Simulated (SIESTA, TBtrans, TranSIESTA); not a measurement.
# 2 layers of 1T-SnSe2 between Ca(111) leads, the lead typed as fcc: electron transport

Aim: how much does the transmission of 2 layers of 1T-SnSe2 between Ca(111) leads, the lead typed as fcc hang on the level of theory, and what does each level cost? The current runs along the third cell vector; the first and last atoms are layers of the leads.

Main program and level: SIESTA 5.4.2, TranSIESTA 5.4.2 and TBtrans 5.4.2; PBE, numerical atomic orbitals (DZP), PseudoDojo norm-conserving files converted to PSML; other levels are named step by step, in the first sound run; inputs show where later runs differ.

**1. Set-up**

The cell holds 18 atoms: 12 Ca, 4 Se and 2 Sn. Its edges and angles: a = 3.903 Å, b = 3.903 Å, c = 49.007 Å, α = 90.0°, β = 90.0°, γ = 60.0°. Regions: left electrode layer, 3 atoms (3 Ca); scattering region, 12 atoms (6 Ca, 4 Se and 2 Sn); right electrode layer, 3 atoms (3 Ca). The structure's axis is c.

As a file:

```cif
data_structure
_symmetry_space_group_name_H-M 'P 1'
_symmetry_Int_Tables_number 1
_cell_length_a 3.9032
_cell_length_b 3.9032
_cell_length_c 49.0067
_cell_angle_alpha 90.000
_cell_angle_beta 90.000
_cell_angle_gamma 60.000
_cell_volume 646.60
loop_
_atom_site_label
_atom_site_type_symbol
_atom_site_fract_x
_atom_site_fract_y
_atom_site_fract_z
_atom_site_occupancy
Ca1 Ca 0.00000 0.00000 0.03252 1
Ca2 Ca 0.33333 0.33333 0.09755 1
Ca3 Ca 0.66667 0.66667 0.16258 1
Ca4 Ca 0.00000 0.00000 0.22761 1
Ca5 Ca 0.33333 0.33333 0.29264 1
Ca6 Ca 0.66667 0.66667 0.35767 1
Se7 Se 0.00000 0.00000 0.40460 1
Sn8 Sn 0.33333 0.33333 0.43725 1
Se9 Se 0.66667 0.66667 0.46990 1
Se10 Se 0.00000 0.00000 0.53010 1
Sn11 Sn 0.33333 0.33333 0.56275 1
Se12 Se 0.66667 0.66667 0.59540 1
Ca13 Ca 0.00000 0.00000 0.64233 1
Ca14 Ca 0.33333 0.33333 0.70736 1
Ca15 Ca 0.66667 0.66667 0.77239 1
Ca16 Ca 0.00000 0.00000 0.83742 1
Ca17 Ca 0.33333 0.33333 0.90245 1
Ca18 Ca 0.66667 0.66667 0.96748 1
```

**2. Bulk run of the lead**

The half-infinite leads enter through self-energies, which come from the Hamiltonian of one bulk principal layer. This run also gives the lead's Fermi level, to which the junction is matched.

File ELEC.fdf:

```
SystemLabel ELEC
NumberOfAtoms 3
NumberOfSpecies 3
%block ChemicalSpeciesLabel
  1 20 Ca
  2 34 Se
  3 50 Sn
%endblock ChemicalSpeciesLabel
LatticeConstant 1.0 Ang
%block LatticeVectors
  3.903229 0.000000 0.000000
  1.951615 3.380296 0.000000
  0.000000 0.000000 9.560920
%endblock LatticeVectors
AtomicCoordinatesFormat Ang
%block AtomicCoordinatesAndAtomicSpecies
  0.000000 0.000000 1.593487 1
  1.951615 1.126765 4.780460 1
  3.903229 2.253531 7.967434 1
%endblock AtomicCoordinatesAndAtomicSpecies
XC.Functional GGA
XC.Authors PBE
PAO.BasisSize DZP
PAO.EnergyShift 0.01 Ry
PAO.SplitNorm 0.15
Mesh.Cutoff 300 Ry
ElectronicTemperature 300 K
Spin non-polarized
MaxSCFIterations 200
SCF.MustConverge true
SCF.DM.Tolerance 0.0001
SCF.H.Tolerance 0.001 eV
SCF.Mixer.Method Pulay
SCF.Mixer.Weight 0.05
SCF.Mixer.History 10
WriteMullikenPop 1
%block kgrid.MonkhorstPack
  8 0 0 0.0
  0 8 0 0.0
  0 0 10 0.0
%endblock kgrid.MonkhorstPack
Diag.ParallelOverK true
TS.HS.Save true
TS.DE.Save true
```

The run is started by

```
$ OMP_NUM_THREADS=1 mpirun -n 4 siesta ELEC.fdf > dzp.lead.out
```

The program printed:

```text
[set-up: chosen lines alone; mixer, timer, moment and ruler lines and repeats of a warning are left out throughout]
                           *  WELCOME TO SIESTA  *
reinit: Reading from file ELEC.fdf
reinit: System Label: ELEC
Semicore shell(s) with  8 electrons included in the valence for Ca
Semicore shell(s) with 10 electrons included in the valence for Se
Semicore shell(s) with 10 electrons included in the valence for Sn
%block PAO.Basis                 # Define Basis set
# WARNING: This information might be incomplete!
Ca                    4                    # Species label, number of l-shells
 n=3   0   1                         # n, l, Nzeta
   3.189
   1.000
 n=4   0   2                         # n, l, Nzeta
   8.412      6.393
   1.000      1.000
 n=3   1   1                         # n, l, Nzeta
   3.626
   1.000
 n=4   1   1                         # n, l, Nzeta
   8.412
   1.000
Se                    4                    # Species label, number of l-shells
 n=4   0   2                         # n, l, Nzeta
   4.566      3.195
   1.000      1.000
 n=4   1   2                         # n, l, Nzeta
   5.831      4.139
   1.000      1.000
 n=3   2   1                         # n, l, Nzeta
   2.360
   1.000
 n=4   2   1                         # n, l, Nzeta
   5.831
   1.000
Sn                    4                    # Species label, number of l-shells
 n=5   0   2                         # n, l, Nzeta
   5.669      4.110
   1.000      1.000
 n=5   1   2                         # n, l, Nzeta
   7.445      5.490
   1.000      1.000
 n=4   2   1                         # n, l, Nzeta
   3.320
   1.000
 n=5   2   1                         # n, l, Nzeta
   7.445
   1.000
%endblock PAO.Basis
siesta: System type = bulk
initatomlists: Number of atoms, orbitals, and projectors:      3    27    54
redata: Spin configuration                          = none
redata: Mesh Cutoff                                 =   300.0000 Ry
redata: Max. number of SCF Iter                     =      200
Total number of electrons:    30.000000
siesta: k-grid: Number of k-points = 360
Attempting to read DM from file... Failed...
InitMesh: MESH = 36 x 36 x 100 = 129600
InitMesh: Mesh cutoff (required, used) =   300.000   302.345 Ry
[...]
iscf     Eharris(eV)        E_KS(eV)     FreeEng(eV)     dDmax    Ef(eV) dHmax(eV)
   scf:    1    -3149.948983    -3156.139180    -3156.144256  0.453976 -3.015260  2.284363
   scf:    2    -3156.177379    -3156.158341    -3156.163428  0.010635 -3.021040  2.142447
   scf:    3    -3156.401813    -3156.292392    -3156.297595  0.144338 -3.104606  0.026425
   scf:    4    -3156.287525    -3156.290177    -3156.295389  0.018648 -3.119076  0.280747
   scf:    5    -3156.294271    -3156.292403    -3156.297604  0.016437 -3.110734  0.015495
   scf:    6    -3156.292416    -3156.292410    -3156.297611  0.000825 -3.110572  0.002522
mix: Pulay -- inversion failed, > SVD [rank/size] 3 / 5
   scf:    7    -3156.292410    -3156.292410    -3156.297611  0.000156 -3.110487  0.000029
   scf:    8    -3156.292410    -3156.292410    -3156.297611  0.000001 -3.110486  0.000026
SCF Convergence by DM+H criterion
max |DM_out - DM_in|         :     0.0000007185
max |H_out - H_in|      (eV) :     0.0000261075
SCF cycle converged after 8 iterations
[...]
siesta: E_KS(eV) =            -3156.2924
[...]
Max    0.000479    constrained
[...]
siesta: Final energy (eV):
siesta:  Band Struct. =    -806.712752
siesta:       Kinetic =    1058.421541
siesta:       Hartree =     788.598043
siesta:         Edftu =       0.000000
siesta:       Eso     =       0.000000
siesta:    Ext. field =       0.000000
siesta:         Exch. =    -551.104997
siesta:         Corr. =     -40.062578
siesta:     Bulk bias =       0.000000
siesta:   Exch.-corr. =    -591.167575
siesta:  Ion-electron =   -2885.791706
siesta:       Ion-ion =   -1526.352713
siesta:       Ekinion =       0.000000
siesta: D3 dispersion =       0.000000
siesta:         Total =   -3156.292410
siesta:         Fermi =      -3.110486
[...]
WARNING: BASIS_ENTHALPY and BASIS_HARRIS_ENTHALPY files are deprecated. They will be removed in future releases.
[...]
Mulliken Atomic Populations:
Atom #   charge [q] valence [e]  Species
     1     0.000008    9.999992  Ca
     2    -0.000016   10.000016  Ca
     3     0.000008    9.999992  Ca
--------------------
 Total     0.000000
[...]
Job completed
Job completed
```

Run time: 5 s. Hardware: 4 MPI ranks of Intel Xeon Platinum 8488C (Sapphire Rapids), shared host; peak memory 0.76 GiB.

Numbers from this step:

- free energy: -3156.2976 eV
- Fermi energy: -3.110 eV
- orbitals: 27
- largest coupling past the next principal layer: 0 eV

SIESTA lists orbital radii in bohr. The longest on the lead's atoms, 8.41 bohr, is 4.45 Å, so two such orbitals overlap up to 8.90 Å; the nearest atoms of layers two apart are 12.95 Å apart. The projectors of the pseudopotentials let the Hamiltonian reach a little farther than the overlap.

The open system couples each principal layer to its neighbours alone. The stored Hamiltonian has no element past the next layer.

(Continued in part 2 of 5.)

[Logs are printed without paths, hosts, clocks, repeated set-up lines and the standing remarks that a program may print on its own settings, such as how far it seeks lower states.]

[Hosts, paths, dates, database ids (printed as entryN), source tags and the programs' standing remarks are cut or masked in the printed files.]

[The hand estimate by Mott's formula is printed only where it lies within 25 % of the full integral.]
